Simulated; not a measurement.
Records of electronic-structure calculations.

**The 1T-CaClI bilayer (AA) between two gates**

The cell holds 6 atoms: 2 I, 2 Ca and 2 Cl. Its edges and angles: a = 4.256 Å, b = 4.256 Å, c = 49.124 Å, α = 90.0°, β = 90.0°, γ = 120.0°. Regions: layer 1: 1T-CaClI, 3 atoms (1 I, 1 Ca and 1 Cl); layer 2: 1T-CaClI, 3 atoms (1 I, 1 Ca and 1 Cl). Vacuum lies along c.

```xyz
6
Lattice="4.2561 0.0000 0.0000 -2.1280 3.6859 0.0000 0.0000 0.0000 49.1241" Properties=species:S:1:pos:R:3
I     2.1280    1.2286   19.8000
Ca    0.0000    0.0000   21.6903
Cl    0.0000    2.4572   22.9774
I     2.1280    1.2286   26.1351
Ca    0.0000    0.0000   28.0222
Cl    0.0000    2.4572   29.3241
```

- method: plane-wave DFT, PBE-D3(BJ), built-in PAW (and 1 further level or step)
- program: unnamed code
- settings of one run: cutoff 420 eV, 24×24×1 k-mesh, Fermi-Dirac occupations, smearing width 0.05 eV, 2 layers, stack 1T-CaClI bilayer (AA), gates two, opposite, displacement field 0, PAW set soft 2, distance from the layer to a gate 5 Å
- cost: 9 runs, 15 min in all on 4 threads of Intel Xeon Platinum 8488C (Sapphire Rapids), shared host (the runs of this entry)
- notes: The program’s warnings: xc potential rough in thin density. Spin-orbit coupling is left out, which matters for the bands of elements this heavy.
- gap with uncharged gates: 3.40 eV
- electrostatic distance between the gates: 10.8 Å
- geometric distance between the gates: 19.5 Å
- gap at 3.62 V/nm: 3.73 eV

The gap goes from 3.40 to 3.73 eV at 3.6 V/nm. The layers screen the field: the voltage is that of a vacuum gap 8.7 Å narrower than the real distance.

[Logs are printed without paths, hosts, clocks, repeated set-up lines and the standing remarks that a program may print on its own settings, such as how far it seeks lower states.]

[Hosts, paths, dates, database ids (printed as entryN), source tags and the programs' standing remarks are cut or masked in the printed files.]

[Maps of the electrostatic potential energy from the program leave out the sawtooth potential of an applied field or a dipole correction, so their vacuum need not be flat; planar profiles and work functions include it.]
